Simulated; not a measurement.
# HfN/SiC/TaN: the effect of an inserted layer, part 2 of 7

What does a monolayer at the interface do to tunnelling in HfN/SiC/TaN? The lower electrode is HfN rock salt(111), the upper one TaN rock salt(111); the barrier is SiC zinc blende(111) (whole bilayers). In the first transport cell, after relaxation, the nearest pair of electrode and barrier is N–C at 3.35 Å, at a slant, too long for a bond, at the lower face and Ta–Si at 2.97 Å, at a slant, at the upper one. A gap without bonds adds to the barrier. Added layers are forced onto the same net, whatever their own spacing. All share a net of side 3.15 Å, which strains the lower electrode by -1.7 %, the upper one by +0.8 % and the barrier by +1.7 %, against typed lattice constants near PBE's. The first steps treat the bulk electrodes alone.

PBE DFT, plane waves, PAW files (the session's first sound run).

So far: The structure; Layer spacing of the electrode, electrode HfN rock salt(111).

### Step 3. Layer spacing of the electrode, electrode TaN rock salt(111)

System of this step: TaN. Symmetry: R-3m, No. 166, trigonal system. The conventional cell has a = 3.150 Å, b = 3.150 Å, c = 7.614 Å, α = 90.00°, β = 90.00°, γ = 120.00°. Nearest to Ta lie 6 N at 2.22 Å. Nearest to N lie 6 Ta at 2.22 Å. Farther neighbours and most contacts between anions are not listed.

The electrode is held to the junction's net and relaxed along the normal; its spacing is used for the ideal lead layers.

Input file input.yaml:

```yaml
crystal:
  lattice:
    - [3.15, 0.0, 0.0]
    - [-1.575, 2.7279800219, 0.0]
    - [0.0, 0.0, 7.6135048852]
  atoms:
    - { symbol: Ta, position: [0.0, 0.0, 0.0] }
    - { symbol: "N", position: [0.3333333333, 0.6666666667, 0.1666666667] }
    - { symbol: Ta, position: [0.6666666667, 0.3333333333, 0.3333333333] }
    - { symbol: "N", position: [0.0, 0.0, 0.5] }
    - { symbol: Ta, position: [0.3333333333, 0.6666666667, 0.6666666667] }
    - { symbol: "N", position: [0.6666666667, 0.3333333333, 0.8333333333] }
kpoints:
  mp_grid: { grid: [12, 12, 4] }
scf:
  occupations: { method: fermi_dirac, width: 0.1 }
  max_iter: 150
hamiltonian:
  xc: pbe
relax:
  f_tol: 0.01
  max_steps: 40
  cell: { fix: [a, b, angles] }
```

The run is started by

```bash
> dft run input.yaml --threads 4 --pin off --max-ram 10240MiB --backend cpu --events-out ev --progress --plain --runs-dir out
```

Numbers of over 12 decimals in the logs are rounded to 6 here.

The program printed:

```text
[...]
Crystal: 6 atoms, lattice volume = 65.424 Å³
Basis set: ecut = 420 eV, 1261 PW (Γ), exchange–correlation on 48×48×108 points (8 copies of the dense FFT grid, shifted against one another)
Bands: 33, of which v1, the nominal top of the filled ones, is band 27 counted from 1 (26 counted from 0)
Symmetry: 36 space group operations
[...]
k-points: 69 of 576
[...]
SCF iter   1: F=—  HF=-30953.786655 eV  |F-HF|=—  |Δ(HF+E_count)|=         —  Δρ=1.73e-3  dr2=7.34e-4  ethr=1.77e-3  ⟨swp⟩=5.5  Hψ=20075  notcnv=0  defer=13
automatic band count: the SCF goes on with 39 bands, as 33 were too few: the levels above may hold too much charge
[...]
SCF iter   2: F=—  HF=-30953.786724 eV  |F-HF|=—  |Δ(HF+E_count)|=   6.95e-5  Δρ=9.95e-4  dr2=2.20e-4  ethr=1.36e-6  ⟨swp⟩=2.0  Hψ=5128  notcnv=0  defer=13
[...]
SCF iter   6: F=-30953.787130 eV  HF=-30953.787130 eV  |F-HF|=1.96e-10  |Δ(HF+E_count)|=   1.15e-8  Δρ=9.96e-7  dr2=2.83e-10  ethr=3.77e-11  ⟨swp⟩=2.1  Hψ=7844  notcnv=0
SCF 1 converged in 6 iterations: F = -30953.787130 eV  dr2 = 2.83e-10
[...]
relax step   1: F+E_penalty+E_count = -30953.78712989 eV  Δ(F+E_penalty+E_count) = +0.000e0 eV  max|allowed force component| = 1.066e-26 eV/Å  Δτ_max = 0.0000 Å  P = -3.808 GPa  Ω = 65.424 Å³  fix = [a, b, alpha, beta, gamma]  reactions: a -4.222, b -4.222 GPa  (6 SCF iters, dr2 threshold 1.00e-7 eV, accepted)
Crystal: 6 atoms, lattice volume = 64.751 Å³
Bands: 39, of which v1, the nominal top of the filled ones, is band 27 counted from 1 (26 counted from 0)
[...]
SCF iter   6: F=-30953.792262 eV  HF=-30953.792262 eV  |F-HF|=1.56e-10  |Δ(HF+E_count)|=   2.35e-9  Δρ=6.83e-7  dr2=2.98e-10  ethr=1.88e-11  ⟨swp⟩=1.2  Hψ=7096  notcnv=0
SCF 2 converged in 6 iterations: F = -30953.792262 eV  dr2 = 2.98e-10
relax step   2: F+E_penalty+E_count = -30953.79226241 eV  Δ(F+E_penalty+E_count) = -5.133e-3 eV  max|allowed force component| = 2.970e-26 eV/Å  Δτ_max = 0.0000 Å  P = -0.440 GPa  Ω = 64.751 Å³  energy of the carried Pulay correction = +2.067e-3 eV  fix = [a, b, alpha, beta, gamma]  reactions: a -1.450, b -1.450 GPa  (6 SCF iters, dr2 threshold 6.00e-7 eV, accepted)
Crystal: 6 atoms, lattice volume = 64.984 Å³
[...]
SCF iter   6: F=-30953.792660 eV  HF=-30953.792660 eV  |F-HF|=3.64e-12  |Δ(HF+E_count)|=  3.13e-10  Δρ=2.37e-7  dr2=2.61e-11  ethr=3.91e-12  ⟨swp⟩=1.0  Hψ=6832  notcnv=0
SCF 3 converged in 6 iterations: F = -30953.792660 eV  dr2 = 2.61e-11
relax step   3: F+E_penalty+E_count = -30953.79265971 eV  Δ(F+E_penalty+E_count) = -3.973e-4 eV  max|allowed force component| = 1.283e-26 eV/Å  Δτ_max = 0.0000 Å  P = -1.629 GPa  Ω = 64.984 Å³  energy of the carried Pulay correction = +1.349e-3 eV  fix = [a, b, alpha, beta, gamma]  reactions: a -2.425, b -2.425 GPa  (6 SCF iters, dr2 threshold 6.00e-7 eV, accepted)
[...]
relax step   4: F+E_penalty+E_count = -30953.79143059 eV  Δ(F+E_penalty+E_count) = +1.229e-3 eV  max|allowed force component| = 3.846e-28 eV/Å  Δτ_max = 0.0000 Å  P = -1.660 GPa  Ω = 64.984 Å³  fix = [a, b, alpha, beta, gamma]  reactions: a -2.443, b -2.443 GPa  stress off target by 9.60e-2 GPa on what of the cell is left free  SCF on the basis re-selected at this cell (its energy is not comparable with the rows above)  (8 SCF iters)
[...]
relax step   5: F+E_penalty+E_count = -30953.79147712 eV  Δ(F+E_penalty+E_count) = -4.653e-5 eV  max|allowed force component| = 4.325e-27 eV/Å  Δτ_max = 0.0000 Å  P = -1.591 GPa  Ω = 64.970 Å³  energy of the carried Pulay correction = +4.231e-5 eV  fix = [a, b, alpha, beta, gamma]  reactions: a -2.386, b -2.386 GPa  (6 SCF iters, dr2 threshold 2.30e-8 eV, accepted)
[...]
SCF iter   1: F=—  HF=-30953.791401 eV  |F-HF|=—  |Δ(HF+E_count)|=         —  Δρ=9.23e-7  dr2=1.10e-10  ethr=4.64e-8  ⟨swp⟩=3.2  Hψ=17573  notcnv=0
eigensolver tolerance schedule: the retry pair's looser diagonalisation over-reported the residual by 227893.18 of it (diagonalisation noise at an unbounded share of the residual, at the tolerance the schedule requests for it); recorded, not acted on — ethr = c·dr2/N_el stays at c = 1.0e-1
[...]
SCF iter   2: F=—  HF=-30953.791454 eV  |F-HF|=—  |Δ(HF+E_count)|=   5.26e-5  Δρ=6.96e-7  dr2=5.01e-11  ethr=1.00e-12  ⟨swp⟩=3.6  Hψ=6707  notcnv=0
[...]
SCF iter   7: F=-30953.791454 eV  HF=-30953.791454 eV  |F-HF|=3.64e-12  |Δ(HF+E_count)|=  3.64e-12  Δρ=2.65e-9  dr2=1.21e-15  ethr=1.00e-12  ⟨swp⟩=1.0  Hψ=5658  notcnv=0
SCF 6 converged in 7 iterations: F = -30953.791454 eV  dr2 = 1.21e-15
relax step   6: F+E_penalty+E_count = -30953.79145394 eV  Δ(F+E_penalty+E_count) = +2.318e-5 eV  max|allowed force component| = 9.621e-28 eV/Å  Δτ_max = 0.0000 Å  P = -1.591 GPa  Ω = 64.970 Å³  fix = [a, b, alpha, beta, gamma]  reactions: a -2.386, b -2.386 GPa  stress off target by 2.70e-3 GPa on what of the cell is left free  SCF on the basis re-selected at this cell (its energy is not comparable with the rows above)  (7 SCF iters)
[...]
SCF converged after 7 iterations
Free energy (F): -30953.791454 eV
[...]
Internal energy: -30953.711870 eV  (E = F + TS)
E sigma→0 (E₀):  -30953.751662 eV
Entropy (-TS):   -0.079584 eV (-13.264 meV/atom)
Fermi energy:    21.275637 eV
[...]
--- Stress (GPa, compression-positive) ---
       -2.385853       0.000000      -0.000000
        0.000000      -2.385853      -0.000000
       -0.000000      -0.000000      -0.002701
  P = ⅓ Tr σ = -1.5915 GPa (-15.915 kbar)
--- Relaxed structure (4 steps of the walk, 4 accepted, 2 SCFs on fresh bases) ---
[...]
cell:  # Å, volume = 64.9699 Å³
    - [3.150000, 0, 0]
    - [-1.575000, 2.727980, 0]
    - [0, 0, 7.560668]
  atoms:
    - { symbol: Ta, position: [0, 0, 0] }
    - { symbol: N, position: [0.333333, 0.666667, 0.166667] }
    - { symbol: Ta, position: [0.666667, 0.333333, 0.333333] }
    - { symbol: N, position: [0, 0, 0.5] }
    - { symbol: Ta, position: [0.333333, 0.666667, 0.666667] }
    - { symbol: N, position: [0.666667, 0.333333, 0.833333] }
```

The job ended after 12 s (4 threads of Arm Neoverse V1, shared host; peak memory 0.47 GiB; 46 s of CPU time).

Step by step:

```csv
step,energy less that of the first step (eV),largest force component (eV/Å),pressure (GPa),volume (Å³)
1,0.0000,0.0000,-3.81,65.42
2,-0.0051,0.0000,-0.44,64.75
3,-0.0055,0.0000,-1.63,64.98
4*,-0.0043,0.0000,-1.66,64.98
5,-0.0043,0.0000,-1.59,64.97
6*,-0.0043,0.0000,-1.59,64.97
```

Relaxation steps marked * repeat the geometry before them on a plane-wave basis chosen anew for their cell, so energy and pressure can jump there.

The run keeps the 36 symmetry operations that it works with, so distortions that break them were not tested.

| conventional cell, symmetrised | before | after | change |
| --- | --- | --- | --- |
| a (Å) | 3.150 | 3.150 | -0.0 % |
| b (Å) | 3.150 | 3.150 | -0.0 % |
| c (Å) | 7.614 | 7.561 | -0.7 % |
| volume (Å³/atom) | 10.90 | 10.83 | -0.7 % |

The relaxed structure:

```cif
data_structure
_symmetry_space_group_name_H-M 'P 1'
_symmetry_Int_Tables_number 1
_cell_length_a 3.1500
_cell_length_b 3.1500
_cell_length_c 7.5607
_cell_angle_alpha 90.000
_cell_angle_beta 90.000
_cell_angle_gamma 120.000
_cell_volume 64.97
loop_
_atom_site_label
_atom_site_type_symbol
_atom_site_fract_x
_atom_site_fract_y
_atom_site_fract_z
_atom_site_occupancy
Ta1 Ta 0.00000 0.00000 0.00000 1
N2 N 0.33333 0.66667 0.16667 1
Ta3 Ta 0.66667 0.33333 0.33333 1
N4 N 0.00000 0.00000 0.50000 1
Ta5 Ta 0.33333 0.66667 0.66667 1
N6 N 0.66667 0.33333 0.83333 1
```

This step gave:

```
free energy  : -30953.7915 eV
Fermi energy : 21.28 eV
pressure     : -1.591 GPa
```

The cell shrank by 0.7 % in volume.

### Step 4. Relaxation, 14 atoms

System of this step: HfN/SiC/TaN. The cell holds 14 atoms: 2 Hf, 4 N, 3 C, 3 Si and 2 Ta. Cell: a = 3.150 Å, b = 3.150 Å, c = 32.705 Å, α = 90.0°, β = 90.0°, γ = 120.0°. Vacuum lies along c.

The starting distances are typed guesses, too rough for a quantity that is exponential in distance. A short slab in vacuum serves: only the barrier and the layers next to it are taken over, and later cells can add or drop layers in the barrier's middle. The dipole correction removes the field that unlike faces would set up across the vacuum.

Input file input.yaml:

```yaml
crystal:
  lattice:
    - [3.15, 0.0, 0.0]
    - [-1.575, 2.7279800219, 0.0]
    - [0.0, 0.0, 32.7045291067]
  atoms:
    - { symbol: Hf, position: [0.33333333, 0.66666667, 0.2446144378] }
    - { symbol: "N", position: [0.66666667, 0.33333333, 0.2850644845] }
    - { symbol: Hf, position: [0.0, 0.0, 0.3255145313] }
    - { symbol: "N", position: [0.33333333, 0.66666667, 0.365964578] }
    - { symbol: C, position: [0.66666667, 0.33333333, 0.3995990632] }
    - { symbol: Si, position: [0.0, 0.0, 0.4186986743] }
    - { symbol: C, position: [0.0, 0.0, 0.4759975074] }
    - { symbol: Si, position: [0.33333333, 0.66666667, 0.4950971185] }
    - { symbol: C, position: [0.33333333, 0.66666667, 0.5523959517] }
    - { symbol: Si, position: [0.66666667, 0.33333333, 0.5714955627] }
    - { symbol: Ta, position: [0.0, 0.0, 0.6389872362] }
    - { symbol: "N", position: [0.33333333, 0.66666667, 0.6777866782] }
    - { symbol: Ta, position: [0.66666667, 0.33333333, 0.7165861202] }
    - { symbol: "N", position: [0.0, 0.0, 0.7553855622] }
kpoints:
  mp_grid: { grid: [8, 8, 1] }
scf:
  occupations: { method: fermi_dirac, width: 0.1 }
  max_iter: 150
hamiltonian:
  xc: pbe
efield:
  axis: 3
  dipole_correction: true
relax:
  f_tol: 0.04
  max_steps: 60
output:
  forces: true
```

The program printed:

```text
[...]
Crystal: 14 atoms, lattice volume = 281.035 Å³
Basis set: ecut = 420 eV, 5437 PW (Γ), exchange–correlation on 48×48×450 points (8 copies of the dense FFT grid, shifted against one another)
Bands: 75, of which v1, the nominal top of the filled ones, is band 61 counted from 1 (60 counted from 0)
Symmetry: 6 space group operations
[...]
k-points: 10 of 64 (time reversal used)
[...]
SCF iter   1: F=—  HF=-55503.766057 eV  |F-HF|=—  |Δ(HF+E_count)|=         —  Δρ=1.38e-2  dr2=6.44e0  ethr=1.77e-3  p=-0.070 e·Å  D=-4.50e-2 V/Å  ΔV_dip=1.47 eV  dr2_dipole=6.57e-2  V_vac-E_F(+/−)=6.73/5.26 eV  ⟨swp⟩=8.1  Hψ=3727  notcnv=0  defer=5
efield: sawtooth ramp at fractional position 0.9500 (placed from the atoms, in the widest stretch of the axis that holds none; the zero of the levels goes with the place), width 0.1000; the density the first Hamiltonian is built on has a dipole p = -0.070 e·Å; the dipole correction subtracts the counter field D = -4.50e-2 V/Å, which shifts the + side's vacuum level by +1.47 eV against the − side's; the planar-averaged density in the ramp window peaks in size at 1.9e-4 e/Å³
[...]
SCF iter   2: F=—  HF=-55503.550685 eV  |F-HF|=—  |Δ(HF+E_count)|=   2.15e-1  Δρ=8.11e-3  dr2=1.42e0  ethr=1.77e-3  p=-0.147 e·Å  D=-9.49e-2 V/Å  ΔV_dip=3.10 eV  dr2_dipole=1.83e-1  V_vac-E_F(+/−)=7.73/4.63 eV  ⟨swp⟩=2.9  Hψ=1094  notcnv=0  defer=10
[...]
SCF iter   7: F=-55503.506937 eV  HF=-55503.506963 eV  |F-HF|=2.60e-5  |Δ(HF+E_count)|=   9.52e-6  Δρ=4.59e-5  dr2=2.61e-5  ethr=3.28e-8  p=-0.142 e·Å  D=-9.11e-2 V/Å  ΔV_dip=2.98 eV  dr2_dipole=5.17e-6  V_vac-E_F(+/−)=7.56/4.58 eV  ⟨swp⟩=4.9  Hψ=3452  notcnv=0
SCF 1 converged in 7 iterations: F = -55503.506937 eV  dr2 = 2.61e-5
[...]
relax step   1: F+E_penalty+E_count = -55503.50693740 eV  Δ(F+E_penalty+E_count) = +0.000e0 eV  max|allowed force component| = 5.855e0 eV/Å  Δτ_max = 0.0000 Å  (7 SCF iters, dr2 threshold 4.00e-5 eV, accepted)
[...]
SCF iter   1: F=—  HF=-55506.432446 eV  |F-HF|=—  |Δ(HF+E_count)|=         —  Δρ=1.91e-2  dr2=4.57e0  ethr=3.10e-3  p=-0.142 e·Å  D=-9.11e-2 V/Å  ΔV_dip=2.98 eV  dr2_dipole=3.28e0  V_vac-E_F(+/−)=7.57/4.59 eV  ⟨swp⟩=6.5  Hψ=2203  notcnv=0  defer=8
efield: sawtooth ramp at fractional position 0.9500 (handed on by an earlier solve), width 0.1000; the density the first Hamiltonian is built on has a dipole p = -0.142 e·Å; the dipole correction subtracts the counter field D = -9.11e-2 V/Å, which shifts the + side's vacuum level by +2.98 eV against the − side's; the planar-averaged density in the ramp window peaks in size at 7.4e-6 e/Å³
[...]
SCF iter   2: F=—  HF=-55506.247717 eV  |F-HF|=—  |Δ(HF+E_count)|=   1.85e-1  Δρ=1.45e-2  dr2=6.85e-1  ethr=3.10e-3  p=-0.040 e·Å  D=-2.59e-2 V/Å  ΔV_dip=0.85 eV  dr2_dipole=2.85e-2  V_vac-E_F(+/−)=5.45/4.60 eV  ⟨swp⟩=3.2  Hψ=1456  notcnv=0  defer=15
[...]
SCF iter   7: F=-55506.074269 eV  HF=-55506.074289 eV  |F-HF|=1.99e-5  |Δ(HF+E_count)|=   1.06e-5  Δρ=5.01e-5  dr2=2.33e-5  ethr=8.20e-8  p=-0.073 e·Å  D=-4.73e-2 V/Å  ΔV_dip=1.55 eV  dr2_dipole=2.46e-7  V_vac-E_F(+/−)=6.17/4.62 eV  ⟨swp⟩=4.0  Hψ=3129  notcnv=0
SCF 2 converged in 7 iterations: F = -55506.074269 eV  dr2 = 2.33e-5
relax step   2: F+E_penalty+E_count = -55506.07426940 eV  Δ(F+E_penalty+E_count) = -2.567e0 eV  max|allowed force component| = 3.605e0 eV/Å  Δτ_max = 0.1957 Å  (7 SCF iters, dr2 threshold 1.00e-4 eV, accepted)
[...]
SCF iter   6: F=-55507.000150 eV  HF=-55507.000166 eV  |F-HF|=1.60e-5  |Δ(HF+E_count)|=   6.93e-6  Δρ=8.16e-5  dr2=3.59e-5  ethr=8.20e-8  p=-0.047 e·Å  D=-3.02e-2 V/Å  ΔV_dip=0.99 eV  dr2_dipole=7.96e-9  V_vac-E_F(+/−)=5.63/4.64 eV  ⟨swp⟩=4.1  Hψ=3441  notcnv=0
SCF 3 converged in 6 iterations: F = -55507.000150 eV  dr2 = 3.59e-5
relax step   3: F+E_penalty+E_count = -55507.00015025 eV  Δ(F+E_penalty+E_count) = -9.259e-1 eV  max|allowed force component| = 1.172e0 eV/Å  Δτ_max = 0.1916 Å  (6 SCF iters, dr2 threshold 1.00e-4 eV, accepted)
[... from here on, the SCF cycles and remarks between the steps are left out ...]
relax step   4: F+E_penalty+E_count = -55507.39036716 eV  Δ(F+E_penalty+E_count) = -3.902e-1 eV  max|allowed force component| = 6.292e-1 eV/Å  Δτ_max = 0.1945 Å  (7 SCF iters, dr2 threshold 1.00e-4 eV, accepted)
relax step   5: F+E_penalty+E_count = -55507.63800344 eV  Δ(F+E_penalty+E_count) = -2.476e-1 eV  max|allowed force component| = 3.134e-1 eV/Å  Δτ_max = 0.1963 Å  (8 SCF iters, dr2 threshold 4.18e-5 eV, accepted)
relax step   6: F+E_penalty+E_count = -55507.74213449 eV  Δ(F+E_penalty+E_count) = -1.041e-1 eV  max|allowed force component| = 4.554e-1 eV/Å  Δτ_max = 0.2000 Å  (8 SCF iters, dr2 threshold 2.44e-5 eV, accepted)
relax step   7: F+E_penalty+E_count = -55507.75829123 eV  Δ(F+E_penalty+E_count) = -1.616e-2 eV  max|allowed force component| = 1.065e0 eV/Å  Δτ_max = 0.1972 Å  (8 SCF iters, dr2 threshold 5.15e-5 eV, accepted)
relax step   8: F+E_penalty+E_count = -55507.81376913 eV  Δ(F+E_penalty+E_count) = -5.548e-2 eV  max|allowed force component| = 3.260e-1 eV/Å  Δτ_max = 0.1922 Å  (8 SCF iters, dr2 threshold 1.00e-4 eV, accepted)
relax step   9: F+E_penalty+E_count = -55507.82209099 eV  Δ(F+E_penalty+E_count) = -8.322e-3 eV  max|allowed force component| = 2.549e-1 eV/Å  Δτ_max = 0.0610 Å  (8 SCF iters, dr2 threshold 9.96e-6 eV, accepted)
relax step  10: F+E_penalty+E_count = -55507.82572829 eV  Δ(F+E_penalty+E_count) = -3.637e-3 eV  max|allowed force component| = 1.208e-1 eV/Å  Δτ_max = 0.0169 Å  (7 SCF iters, dr2 threshold 6.09e-6 eV, accepted)
relax step  11: F+E_penalty+E_count = -55507.82750878 eV  Δ(F+E_penalty+E_count) = -1.780e-3 eV  max|allowed force component| = 3.170e-2 eV/Å  Δτ_max = 0.0357 Å  (8 SCF iters, dr2 threshold 3.28e-6 eV, accepted)
[...]
SCF iter   4: F=-55507.827510 eV  HF=-55507.827511 eV  |F-HF|=4.07e-8  |Δ(HF+E_count)|=   6.00e-9  Δρ=2.08e-6  dr2=4.84e-8  ethr=8.20e-11  p=-0.045 e·Å  D=-2.89e-2 V/Å  ΔV_dip=0.95 eV  dr2_dipole=8.28e-9  V_vac-E_F(+/−)=5.76/4.82 eV  ⟨swp⟩=3.1  Hψ=2712  notcnv=0
[...]
SCF 12 converged in 4 iterations: F = -55507.827510 eV  dr2 = 4.84e-8
relax step  12: F+E_penalty+E_count = -55507.82751049 eV  Δ(F+E_penalty+E_count) = -1.712e-6 eV  max|allowed force component| = 3.150e-2 eV/Å  Δτ_max = 0.0000 Å  (4 SCF iters, accepted)
SCF converged after 4 iterations
Free energy (F): -55507.827510 eV
[...]
Internal energy: -55507.534525 eV  (E = F + TS)
E sigma→0 (E₀):  -55507.681018 eV
Entropy (-TS):   -0.292985 eV (-20.928 meV/atom)
Fermi energy:    6.759490 eV
Dipole field:    D = -0.028801 V/Å  (p = -0.044730 e·Å, saw-weighted, corrected)
Work function:   Φ+ = 5.7600 eV   Φ− = 4.8177 eV
Levels:          The Fermi level and band energies are counted from a zero that moves with the ramp; work functions are not
Vacuum region:   at the solve's end the planar-averaged density reaches 4.16e-5 e/Å³ inside the ramp window [0.9130, 0.0741] (bound 1e-5 e/Å³)
[...]
--- Forces (eV/Å), atoms counted from 1 ---
  atom   1  Hf    -0.00000000     0.00000000     0.01235435
  atom   2  N      0.00000000    -0.00000000    -0.03149719
  atom   3  Hf    -0.00000000     0.00000000    -0.00013705
  atom   4  N      0.00000000    -0.00000000     0.00602100
  atom   5  C     -0.00000000     0.00000000     0.00369299
  atom   6  Si     0.00000000    -0.00000000     0.01298058
  atom   7  C     -0.00000000     0.00000000    -0.01766086
  atom   8  Si     0.00000000    -0.00000000     0.01139089
  atom   9  C     -0.00000000     0.00000000     0.00195529
  atom  10  Si     0.00000000    -0.00000000    -0.00618417
  atom  11  Ta    -0.00000000     0.00000000     0.02179638
  atom  12  N      0.00000000    -0.00000000    -0.02234549
  atom  13  Ta    -0.00000000     0.00000000     0.00211744
  atom  14  N     -0.00000000     0.00000000     0.00548895
  max |Σ_I F_I| component: 2.69e-5 eV/Å
--- Relaxed structure (12 steps of the walk, 12 accepted, 0 SCFs on fresh bases) ---
  F+E_penalty+E_count = -55507.82751049 eV   max|allowed force component| = 3.150e-2 eV/Å
  atoms:
    - { symbol: Hf, position: [0.333333, 0.666667, 0.215780] }
    - { symbol: N, position: [0.666667, 0.333333, 0.252779] }
    - { symbol: Hf, position: [7.930164505923234e-18, -1.3028127166244781e-17, 0.302091] }
    - { symbol: N, position: [0.333333, 0.666667, 0.329100] }
    - { symbol: C, position: [0.666667, 0.333333, 0.415167] }
    - { symbol: Si, position: [7.930164505921331e-18, -1.3028127166248193e-17, 0.425402] }
    - { symbol: C, position: [7.9301645059214e-18, -1.3028127166248086e-17, 0.486787] }
    - { symbol: Si, position: [0.333333, 0.666667, 0.504191] }
    - { symbol: C, position: [0.333333, 0.666667, 0.563107] }
    - { symbol: Si, position: [0.666667, 0.333333, 0.583874] }
    - { symbol: Ta, position: [7.9301645059214e-18, -1.302812716624813e-17, 0.655515] }
    - { symbol: N, position: [0.333333, 0.666667, 0.693144] }
    - { symbol: Ta, position: [0.666667, 0.333333, 0.734394] }
    - { symbol: N, position: [7.930164505921394e-18, -1.3028127166248134e-17, 0.761856] }
```

The job ended after 58 s (4 threads; peak memory 0.87 GiB; 3.7 min of CPU time).

The steps of the relaxation:

```csv
step,energy less that of the first step (eV),largest force component (eV/Å)
1,0.0000,5.8550
2,-2.5673,3.6051
3,-3.4932,1.1717
4,-3.8834,0.6292
5,-4.1311,0.3134
6,-4.2352,0.4554
7,-4.2514,1.0651
8,-4.3068,0.3260
9,-4.3152,0.2549
10,-4.3188,0.1208
11,-4.3206,0.0317
12,-4.3206,0.0315
```

The run keeps the 6 symmetry operations that it works with, so distortions that break them were not tested.

The atoms that moved most (Å):

| atom | dx | dy | dz | length |
| --- | --- | --- | --- | --- |
| N4 | 0.000 | 0.000 | -1.206 | 1.206 |
| N2 | 0.000 | 0.000 | -1.056 | 1.056 |
| Hf1 | 0.000 | 0.000 | -0.943 | 0.943 |
| Hf3 | 0.000 | 0.000 | -0.766 | 0.766 |
| Ta13 | 0.000 | 0.000 | 0.582 | 0.582 |
| Ta11 | 0.000 | 0.000 | 0.541 | 0.541 |
| C5 | 0.000 | 0.000 | 0.509 | 0.509 |
| N12 | 0.000 | 0.000 | 0.502 | 0.502 |

This step gave:

```yaml
free_energy: -55507.8275 eV
fermi_energy: 6.759 eV
```

The largest force component on a free atom ends at 0.031 eV/Å. At one or more of this run's solves the program warned of density in the dipole ramp over its bound, where dipole, forces and levels can be off.

(Continued in part 3 of 7.)

[Logs are printed without paths, hosts, clocks, repeated set-up lines and the standing remarks that a program may print on its own settings, such as how far it seeks lower states.]

[Hosts, paths, dates, database ids (printed as entryN), source tags and the programs' standing remarks are cut or masked in the printed files.]
